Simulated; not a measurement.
# Cd3SeS2 (S on 67 % of the Se sites, one arrangement): unfolded bands, part 3 of 3

How much of the parent's band structure survives the second element in Cd3SeS2 (S on 67 % of the Se sites, one arrangement)?

DFT, PBE, plane-wave PAW, default files, scalar-relativistic (the session's first sound run).

So far: Set-up; Relaxing the atoms; Unfolding onto the small cell.

The structure was built from a prototype and need not be the compound's stable phase.

## Step 3: Unfolding onto the small cell (continued)

Sums over each group's atoms; left-over states aren't shared out by site. Site centres, by row:

| group | element | shell | occupied states | centre of occupied part (eV) | centre up to the window's top (eV) |
| --- | --- | --- | --- | --- | --- |
| Cd1 | Cd | 5s | 3.114 | -5.601 | -0.8412 |
| Cd1 | Cd | 4d | 39.93 | -7.771 | -7.76 |
| Cd2 | Cd | 5s | 1.56 | -5.589 | -0.8183 |
| Cd2 | Cd | 4d | 19.96 | -7.742 | -7.73 |
| S7 | S | 3s | 1.912 | -11.36 | -10.82 |
| S7 | S | 3p | 5.159 | -2.598 | -2.022 |
| Se8 | Se | 4s | 3.85 | -11.57 | -11.1 |
| Se8 | Se | 4p | 10.18 | -2.379 | -1.785 |
| S10 | S | 3s | 3.824 | -11.36 | -10.81 |
| S10 | S | 3p | 10.32 | -2.595 | -2.019 |
| S12 | S | 3s | 1.915 | -11.27 | -10.74 |
| S12 | S | 3p | 5.162 | -2.515 | -1.972 |

Window up to 5.8 eV. Shell moments, by row:

```
element  shell  occupied states an atom  centre of occupied part (eV)  rms width of occupied part (eV)  centre up to the window's top (eV)  rms width up to the window's top (eV)
     Cd     5s                    0.779                        -5.597                            3.537                             -0.8335                                  4.859
     Cd    5p*                   0.1818                        -2.442                            2.001                               3.867                                  2.472
     Cd     4d                    9.982                        -7.762                           0.9988                               -7.75                                   1.06
      S     3s                    1.913                        -11.34                            2.254                              -10.79                                  3.503
      S     3p                     5.16                        -2.575                             1.82                              -2.008                                  2.457
     Se     4s                    1.925                        -11.57                            2.177                               -11.1                                   3.35
     Se     4p                     5.09                        -2.379                            1.887                              -1.785                                  2.489
```

Shapes are the site's partial DOS without matrix elements, which overweights lines from ligand s bands. Emission peaks, by row:

| line | energy (eV) | height (%) |
| --- | --- | --- |
| S K-beta | -7.95 | 12.29 |
| S K-beta | -4 | 59.72 |
| S K-beta | -1.55 | 100 |
| S K-beta, E along x | -7.95 | 12.28 |
| S K-beta, E along x | -4 | 59.68 |
| S K-beta, E along x | -1.55 | 100.1 |
| S K-beta, E along y | -7.95 | 12.28 |
| S K-beta, E along y | -4 | 59.68 |
| S K-beta, E along y | -1.55 | 100.1 |
| S K-beta, E along z | -7.95 | 12.3 |
| S K-beta, E along z | -4 | 59.79 |
| S K-beta, E along z | -1.6 | 99.84 |
| S L2,3 | -12.05 | 100 |
| S L2,3 | -7.45 | 8.749 |
| S L2,3 | -3.95 | 6.542 |
| Se K-beta valence | -1.35 | 100 |
| Se K-beta valence, E along x | -1.35 | 99.92 |
| Se K-beta valence, E along y | -1.35 | 99.92 |
| Se K-beta valence, E along z | -1.35 | 100 |
| Se L3-N1 | -12.2 | 100 |
| Se L3-N1 | -7.65 | 10.68 |
| Se L3-N1 | -3.85 | 7.213 |

Broadened DOS, unweighted empty DOS against E, zero at the Fermi level; read off at these points:

```
E (eV)  broadened DOS, unweighted empty DOS (states/eV/cell)
 -0.93                                                9.7e-6
 -0.62                                                9.9e-4
 -0.33                                                0.0205
 -0.03                                                 0.152
  0.28                                                 0.508
  0.57                                                 0.667
  0.78                                                 0.703
  1.07                                                  1.20
  1.38                                                  1.68
  1.68                                                  1.67
  1.98                                                  2.27
  2.27                                                  3.12
  2.58                                                  3.61
  2.88                                                  4.80
  3.17                                                  6.10
  3.27                                                  6.24
  3.48                                                  6.08
  3.67                                                  5.31
  3.98                                                  3.08
  4.28                                                  2.21
  4.58                                                  3.49
  4.88                                                  4.55
  5.17                                                  4.87
```

The spectra weight each projected shell by its atomic cross section (Dirac–Hartree–Slater) and angular factor, for linear light with the analyser at 10° from the polarisation. Broadening, on top of any smearing of the DOS itself: a Gaussian of 0.35 eV and a Lorentzian of 0.05 eV plus 0.08 times the binding energy (full widths), Fermi edge at 300 K. Curves are cut 10 eV under the photon energy, above any shell that the free atom's threshold puts out of reach, or at the lower edge of the window: 10.9 eV at 21.2 eV, 14.7 eV at 40.8 eV, 14.7 eV at 60 eV, 14.7 eV at 1486.7 eV and 14.7 eV at 8047.8 eV. A star in tables and legends marks shells that hold the states left over by the projection (1.0 % of the filled ones), a stand-in for orbitals that the files don't project on. Dipole terms alone, which is rough above 3 keV; no background, satellites or final-state effects.

Share of each shell in the spectrum's area (%), by photon energy:

```
shell  21.2 eV  40.8 eV  60 eV  1486.7 eV  8047.8 eV
Cd 5s      0.0      0.1    0.2        1.2        8.7
Cd 4d     29.9     95.7   94.6       83.5       50.6
 S 3s      0.0      1.6    1.7        5.3       15.3
 S 3p     36.2      1.1    2.9        2.7        1.1
Se 4s      0.0      0.3    0.4        2.9       17.0
Se 4p     33.6      1.2    0.2        4.3        7.1
```

Cross sections used, in Mb an electron:

| shell | 21.2 eV | 40.8 eV | 60 eV | 1486.7 eV | 8047.8 eV |
| --- | --- | --- | --- | --- | --- |
| Cd 5s | 0.0084 | 0.029 | 0.029 | 3.6e-4 | 1.4e-5 |
| Cd 4d | 0.96 | 3.6 | 2.1 | 0.0026 | 1.1e-5 |
| S 3s | - | 0.21 | 0.19 | 9.8e-4 | 1.5e-5 |
| S 3p | 1.1 | 0.14 | 0.18 | 2.5e-4 | 8.4e-7 |
| Se 4s | - | 0.075 | 0.091 | 0.0011 | 3.3e-5 |
| Se 4p | 2.0 | 0.14 | 0.044 | 6.9e-4 | 7.5e-6 |

States with weight above 0.08 nearest the zero at Γ of the zone, within the window kept, -8.2 to 4.0 eV (levels that the program groups as degenerate share a row):

```csv
E (eV),"weight, total"
-7.89,0.87
-7.89,0.92
-7.88,0.86
-1.24,0.08
-0.94,0.91
-0.93,0.89
-0.86,0.91
-0.13,0.09
-0.13,0.09
0.43,0.98
```

States with weight above 0.08 nearest the zero at X of the zone, within the window kept, -8.2 to 4.0 eV (levels that the program groups as degenerate share a row):

| E (eV) | weight, total |
| --- | --- |
| -8.02 | 0.91 |
| -7.79 | 0.81 |
| -7.79 | 0.12 |
| -7.65 | 0.92 |
| -7.64 | 0.89 |
| -7.04 | 0.93 |
| -4.34 | 0.95 |
| -2.28 | 0.97 |
| -2.27 | 0.97 |
| -0.15 | 0.98 |

States with weight above 0.08 nearest the zero at U of the zone, within the window kept, -8.2 to 4.0 eV (levels that the program groups as degenerate share a row):

```
E (eV)  weight, total
 -7.76           0.41
 -7.74           0.09
 -7.68           0.31
 -7.67           0.61
 -7.29           0.91
 -3.82           0.10
 -3.75           0.90
 -3.69           0.93
 -1.60           0.92
  1.72           0.97
```

States with weight above 0.08 nearest the zero at K of the zone, within the window kept, -8.2 to 4.0 eV (levels that the program groups as degenerate share a row):

| E (eV) | weight, total |
| --- | --- |
| -7.95 | 0.88 |
| -7.76 | 0.90 |
| -7.73 | 0.09 |
| -7.67 | 0.83 |
| -7.30 | 0.65 |
| -7.27 | 0.28 |
| -3.76 | 0.97 |
| -3.70 | 0.98 |
| -1.59 | 0.94 |
| 1.72 | 0.98 |

The largest force component on a free atom is 0.014 eV/Å, so the atoms are at rest for these settings too. At the Fermi level the DOS is 0.48 states/eV a cell, a small value.

## Step 4: With spin–orbit coupling

This step: DFT, PBE, plane-wave PAW, default files, with spin-orbit coupling.

Spin–orbit coupling splits and shifts levels of heavy atoms, so the bands are solved again with spinors.

File input.yaml:

```yaml
crystal:
  lattice:
    - [2.7834225, -2.7834225, -5.566845]
    - [2.7834225, 5.566845, 2.7834225]
    - [2.7834225, -2.7834225, 5.566845]
  atoms:
    - { symbol: Cd, position: [0.6601872638, 0.3247812827, 0.0062406904] }
    - { symbol: Cd, position: [0.4893458406, 0.0, 0.4943059454] }
    - { symbol: Cd, position: [0.8398127362, 0.6752187173, 0.4937593096] }
    - { symbol: Cd, position: [0.0106541594, 0.0, 0.0056940546] }
    - { symbol: Cd, position: [0.3354059811, 0.6752187173, 0.0062406904] }
    - { symbol: Cd, position: [0.1645940189, 0.3247812827, 0.4937593096] }
    - { symbol: S, position: [0.75, 0.0, 0.25] }
    - { symbol: Se, position: [0.5830125823, 0.6660251647, 0.75] }
    - { symbol: Se, position: [0.9169874177, 0.3339748353, 0.75] }
    - { symbol: S, position: [0.0839145865, 0.667829173, 0.25] }
    - { symbol: S, position: [0.4160854135, 0.332170827, 0.25] }
    - { symbol: S, position: [0.25, 0.0, 0.75] }
kpoints:
  mp_grid: { grid: [6, 6, 6] }
scf:
  occupations: { method: fermi_dirac, width: 0.05 }
  n_extra_bands: 28
hamiltonian:
  xc: pbe
  pseudopotentials: { kind: paw_fr }
output:
  forces: true
  stress: true
  eigenstates:
    kpoints:
      - [0.0, 0.0, 0.0]
      - [-0.05, 0.1, -0.05]
      - [-0.1, 0.2, -0.1]
      - [-0.15, 0.3, -0.15]
      - [-0.2, 0.4, -0.2]
      - [-0.25, 0.5, -0.25]
      # [... 33 more points ...]
      - [-0.375, 0.125, -0.375]
      - [-0.4375, 0.0625, -0.4375]
    e_range: [-9.0, 4.0]
    unfold: { supercell_matrix: [[-2, 0, 1], [1, 0, 1], [0, 2, -1]] }
magnetization:
  noncollinear: true
  spin_orbit: true
```

The run is started by

```
> dft run input.yaml --threads 8 --pin off --max-ram 12288MiB --backend cpu --events-out ev --progress --plain --runs-dir out
```

Numbers of over 12 decimals in the logs are rounded to 6 here.

What it wrote:

```text
[...]
non-collinear run that drives no moment, with spin-orbit: no starting moment large enough to seed its density (crystal.atoms[].spin), no starting occupations that ask for one, no magnetisation constraint and no magnetic field, so the semilocal B_xc is pinned to zero
Crystal: 12 atoms, lattice volume = 258.773 Å³
Basis set: ecut = 420 eV, 5057 PW (Γ), exchange–correlation on 96×96×96 points (8 copies of the dense FFT grid, shifted against one another)
Bands: 204, of which v1, the nominal top of the filled ones, is band 176 counted from 1 (175 counted from 0)
Symmetry: 4 space group operations + 4 with time reversal
[...]
k-points: 68 of 216
Projection manifold: j_resolved (fully-relativistic pseudo-atomic orbitals)
[...]
SCF iter   1: F=—  HF=-64097.882153 eV  |F-HF|=—  |Δ(HF+E_count)|=         —  Δρ=4.69e-2  dr2=8.28e0  dr2_m=0.00e0 (ungated)  ethr=3.10e-3  |M|=0.00e0 ∫|m|=0.00e0 μB  |m|>n=0.0e0 m-floor=0.0e0 τ_xc=0.0e0  β_m=0.30  ⟨swp⟩=7.0  Hψ=31334  notcnv=0  defer=718
[...]
spin=Noncollinear: Kerker preconditioning applied to the charge; magnetization (m_x, m_y, m_z) channels mix plain (no charge-response kernel on spin).
SCF iter   2: F=—  HF=-64096.618009 eV  |F-HF|=—  |Δ(HF+E_count)|=    1.26e0  Δρ=3.06e-2  dr2=3.73e0  dr2_m=0.00e0 (ungated)  ethr=3.10e-3  |M|=0.00e0 ∫|m|=0.00e0 μB  |m|>n=0.0e0 m-floor=0.0e0 τ_xc=0.0e0  β_m=0.55  ⟨swp⟩=2.0  Hψ=8279  notcnv=0  defer=1352
[...]
SCF iter  12: F=-64095.627507 eV  HF=-64095.627507 eV  |F-HF|=3.55e-9  |Δ(HF+E_count)|=   1.04e-8  Δρ=2.03e-6  dr2=2.13e-8  dr2_m=0.00e0 (ungated)  ethr=5.68e-11  |M|=0.00e0 ∫|m|=0.00e0 μB  |m|>n=0.0e0 m-floor=0.0e0 τ_xc=0.0e0  ⟨swp⟩=10.0  Hψ=30643  notcnv=0
SCF 1 converged in 12 iterations: F = -64095.627507 eV  dr2 = 2.13e-8
[...]
SCF converged after 12 iterations
Magnetization: |M| = 0.0000 μB,  M = (+0.0000, +0.0000, +0.0000) μB
Absolute magnetization: 0.0000 μB (∫|m|)
  site 0: m = (+0.0000, +0.0000, +0.0000) μB, |m| = 0.0000 μB  (R = 1.13 Å)
  site 1: m = (+0.0000, +0.0000, +0.0000) μB, |m| = 0.0000 μB  (R = 1.13 Å)
  site 2: m = (+0.0000, +0.0000, +0.0000) μB, |m| = 0.0000 μB  (R = 1.13 Å)
  site 3: m = (+0.0000, +0.0000, +0.0000) μB, |m| = 0.0000 μB  (R = 1.13 Å)
  site 4: m = (+0.0000, +0.0000, +0.0000) μB, |m| = 0.0000 μB  (R = 1.13 Å)
  site 5: m = (+0.0000, +0.0000, +0.0000) μB, |m| = 0.0000 μB  (R = 1.13 Å)
  site 6: m = (+0.0000, +0.0000, +0.0000) μB, |m| = 0.0000 μB  (R = 1.13 Å)
  site 7: m = (+0.0000, +0.0000, +0.0000) μB, |m| = 0.0000 μB  (R = 1.17 Å)
  site 8: m = (+0.0000, +0.0000, +0.0000) μB, |m| = 0.0000 μB  (R = 1.17 Å)
  site 9: m = (+0.0000, +0.0000, +0.0000) μB, |m| = 0.0000 μB  (R = 1.13 Å)
  site 10: m = (+0.0000, +0.0000, +0.0000) μB, |m| = 0.0000 μB  (R = 1.13 Å)
  site 11: m = (+0.0000, +0.0000, +0.0000) μB, |m| = 0.0000 μB  (R = 1.14 Å)
Free energy (F): -64095.627507 eV
[...]
Internal energy: -64095.621260 eV  (E = F + TS)
E sigma→0 (E₀):  -64095.624383 eV
Entropy (-TS):   -0.006247 eV (-0.521 meV/atom)
Fermi energy:    9.985027 eV
[...]
--- Forces (eV/Å), atoms counted from 1 ---
  atom   1  Cd     0.00329206     0.00339679     0.00209074
  atom   2  Cd    -0.00494068     0.00494068    -0.00508032
  atom   3  Cd    -0.00329206    -0.00339679    -0.00209074
  atom   4  Cd     0.00494068    -0.00494068     0.00508032
  atom   5  Cd    -0.00339679    -0.00329206     0.00209074
  atom   6  Cd     0.00339679     0.00329206    -0.00209074
  atom   7  S     -0.00000000     0.00000000     0.00000000
  atom   8  Se    -0.01375693    -0.01375693     0.00000000
  atom   9  Se     0.01375693     0.01375693    -0.00000000
  atom  10  S      0.00362083     0.00362083    -0.00000000
  atom  11  S     -0.00362083    -0.00362083     0.00000000
  atom  12  S      0.00000000     0.00000000     0.00000000
  max |Σ_I F_I| component: 2.17e-18 eV/Å
--- Stress (GPa, compression-positive) ---
        0.359585       0.007649      -0.005289
        0.007649       0.359585       0.005289
       -0.005289       0.005289       0.354570
  P = ⅓ Tr σ = 0.3579 GPa (3.579 kbar)
--- Band table (eV; the first three rows and the last of 68) ---
  k-point 0: bands = [... 172 lower, 9.7876, 9.7876, 9.9141, 9.9141, 10.4066, 10.4066, 12.4338, 12.4338, ... 24 higher]
  k-point 1: bands = [... 172 lower, 9.7301, 9.7301, 9.8720, 9.8720, 11.1084, 11.1084, 12.7500, 12.7500, ... 24 higher]
  k-point 2: bands = [... 172 lower, 9.6102, 9.6102, 9.7803, 9.7803, 12.1115, 12.1115, 12.4317, 12.4317, ... 24 higher]
  k-point 67: bands = [... 172 lower, 9.5811, 9.5811, 9.7196, 9.7196, 11.6304, 11.6304, 12.0994, 12.0994, ... 24 higher]
```

It took 3.7 min on 8 threads of AMD EPYC 7B13 (Zen 3), shared host; peak memory 7.7 GiB.

This step gave:

```yaml
free_energy: -64095.6275 eV
energy_at_zero_smearing: -64095.6244 eV
smearing_term_ts: 0.006247 eV
fermi_energy: 9.985 eV
pressure: 0.3579 GPa
```

A(k,E), total over k along the path and E. Zero: Fermi level.

Values in eV⁻¹, 12 rows by 16 columns, each cell a mean:
```
0.6 0.3 0.7 0.0 0.1 1.3 0.1 0.0 0.9 0.4 0.5 0.1 0.0 0.0 0.1 0.1
1.1 0.0 0.8 0.1 1.1 0.2 0.0 0.0 0.7 1.3 0.1 0.1 0.1 0.0 0.2 0.5
1.0 0.2 0.2 2.0 1.0 0.1 0.7 1.9 0.7 1.1 0.9 3.5 2.4 0.1 0.1 1.7
5.1 2.7 0.2 0.1 0.1 0.5 1.4 0.5 3.8 5.0 3.2 0.8 1.6 1.0 0.1 0.1
0.9 2.4 3.8 3.1 2.2 1.5 0.3 1.8 1.0 0.9 0.5 0.1 0.2 1.7 0.1 1.4
0.1 1.2 0.8 1.3 1.7 0.2 1.5 0.6 0.9 0.1 0.9 0.1 0.1 1.5 3.1 2.7
0.0 0.1 1.5 0.9 1.5 4.0 1.8 1.8 0.1 0.0 0.9 0.3 0.1 0.7 3.0 0.7
0.0 0.1 0.1 1.4 1.2 0.2 0.9 0.1 0.1 0.0 0.2 1.8 1.5 1.5 0.2 1.5
0.0 0.0 0.0 0.1 0.1 0.1 0.1 0.0 0.0 0.0 0.0 0.2 0.5 0.1 0.1 0.1
0.1 0.1 0.1 0.6 0.6 0.2 0.1 0.1 0.1 0.1 0.1 0.1 0.1 0.2 0.3 0.7
5.4 6.0 6.0 5.5 5.9 5.7 6.0 5.6 5.6 5.3 5.5 5.3 5.1 5.9 5.8 5.6
4.0 4.2 4.1 3.9 3.9 4.5 4.6 4.6 4.2 4.0 4.5 5.4 5.6 4.6 4.5 3.9
```
Columns: k along the path (Å⁻¹) from 0 to 5.06 (not evenly spaced); rows upwards: E (eV) from -8.7 to 2.22.

Peaks of A(k,E) at the labelled points: for each region the eleven nearest the zero at most, each over 6 % of that point's highest, and the highest may be left out; weight and spread sum the levels within three half widths or 0.3 eV, so near peaks share levels. Peaks of the spectral function, the first 40 of 47 rows:

| point | weight on | E (eV) | A (1/eV) | weight near the peak | rms spread of levels (eV) |
| --- | --- | --- | --- | --- | --- |
| Γ | total | -8.3 | 23.82 | 3.996 | 0.039 |
| Γ | total | -7.62 | 35.65 | 5.868 | 0.033 |
| Γ | total | -1.06 | 13.4 | 5.547 | 0.112 |
| Γ | total | -0.88 | 16.73 | 5.382 | 0.1 |
| Γ | total | -0.84 | 16.58 | 5.382 | 0.1 |
| Γ | total | 0.42 | 12.53 | 1.959 | 0 |
| X | total | -8.3 | 12.75 | 2.145 | 0.033 |
| X | total | -7.92 | 12.71 | 3.891 | 0.148 |
| X | total | -7.64 | 13.4 | 5.975 | 0.207 |
| X | total | -7.4 | 12.78 | 3.978 | 0.113 |
| X | total | -6.92 | 12 | 1.853 | 0 |
| X | total | -4.36 | 12.13 | 1.981 | 0.058 |
| X | total | -4.06 | 0.883 | 1.983 | 0.059 |
| X | total | -2.36 | 13.38 | 3.92 | 0.079 |
| X | total | -2.22 | 13.42 | 3.92 | 0.079 |
| X | total | -0.16 | 12.73 | 2.03 | 0.01 |
| U | total | -8.34 | 12.35 | 2.194 | 0.059 |
| U | total | -8.02 | 12.42 | 2.24 | 0.103 |
| U | total | -7.7 | 12.72 | 4.089 | 0.113 |
| U | total | -7.48 | 12.97 | 4.083 | 0.118 |
| U | total | -7.16 | 11.94 | 1.909 | 0.03 |
| U | total | -3.76 | 16.09 | 3.885 | 0.046 |
| U | total | -3.7 | 16.15 | 3.885 | 0.046 |
| U | total | -1.62 | 11.67 | 1.845 | 0.02 |
| U | total | 1.72 | 12.06 | 1.95 | 0 |
| K | total | -8.34 | 12.71 | 2.294 | 0.077 |
| K | total | -8.02 | 12.34 | 2.138 | 0.085 |
| K | total | -7.7 | 12.88 | 4.106 | 0.114 |
| K | total | -7.48 | 12.83 | 4.061 | 0.112 |
| K | total | -7.16 | 11.59 | 1.933 | 0.051 |
| K | total | -3.76 | 17.38 | 3.917 | 0.034 |
| K | total | -3.72 | 17.39 | 3.917 | 0.034 |
| K | total | -1.6 | 11.89 | 1.871 | 0.009 |
| K | total | 1.72 | 12 | 1.956 | 0 |
| L | total | -8.42 | 18.63 | 3.97 | 0.048 |
| L | total | -7.9 | 12.52 | 2.328 | 0.107 |
| L | total | -7.56 | 23.01 | 4.12 | 0.042 |
| L | total | -5.04 | 12.1 | 1.947 | 0 |
| L | total | -0.24 | 14.55 | 3.83 | 0.05 |
| L | total | -0.14 | 14.66 | 3.83 | 0.05 |

Levels are drawn here with a half width of 0.05 eV, so heights of A(k,E) don't compare between steps with other widths.

## Step 5: Results

```yaml
least_gap_of_the_main_run_on_its_meshes_and_path: under 0.05 eV or none
weight_of_the_stored_levels_near_the_edges_6_ev_each_way_at_most_held_by_levels_of_under_half_a_state: 13 %, in 4.4 levels a point
strongest_listed_peak_within_13_ev_of_the_zero_at_1486p7_ev: 7.8 eV binding, mostly Cd 4d
strongest_listed_peak_within_13_ev_of_the_zero_at_21p2_ev: 7.8 eV binding, mostly Cd 4d
cd_4d_centre_of_the_filled_part: -7.76 eV (10.0 states an atom)
```

**Reading.** In Cd3SeS2 (S on 67 % of the Se sites, one arrangement), 74 % of the unfolded weight of the stored levels near the edges (6 eV each way at most) lies in levels of weight 0.8 or more, which follow one band of the small cell, and 13 % in levels under 0.5 (counting the strongest levels, 40 or so a point); close or degenerate levels can share a band's weight without a visible splitting, and the cell has no clear gap on its mesh. At 21.2 eV the valence spectrum has its highest listed peaks within 10.5 eV at 1.1 eV (S 3p), 1.8 eV (S 3p), 4.0 eV (S 3p) and 7.8 eV (Cd 4d). At 1486.7 eV the valence spectrum has its highest listed peak within 13 eV at 7.8 eV (Cd 4d). The shell named is the one with most of the intensity, cross sections included, not always the one with most states there. The S 3p share drops to 1 % at 40.8 eV: its radial node makes the dipole matrix element pass through a Cooper minimum near there. In the main run, from 1486.7 eV towards hard X-rays the Se 4s share grows by 14 points, as its cross section falls more slowly with photon energy than those of the shells it gains on. Semilocal functionals put filled localised shells such as Cd 4d too near the top of the filled states. Point labels of the unfolded spectra are those of the small cell's ideal zone; band tables of other cells use their own zones, and a strained cell shifts the points a little. One cell of 12 atoms and one direction of each star were sampled; over many such cells the split levels would merge into broadened bands.

[Logs are printed without paths, hosts, clocks, repeated set-up lines and the standing remarks that a program may print on its own settings, such as how far it seeks lower states.]

[Hosts, paths, dates, database ids (printed as entryN), source tags and the programs' standing remarks are cut or masked in the printed files.]

[Maps of the electrostatic potential energy from the program leave out the sawtooth potential of an applied field or a dipole correction, so their vacuum need not be flat; work functions include it.]
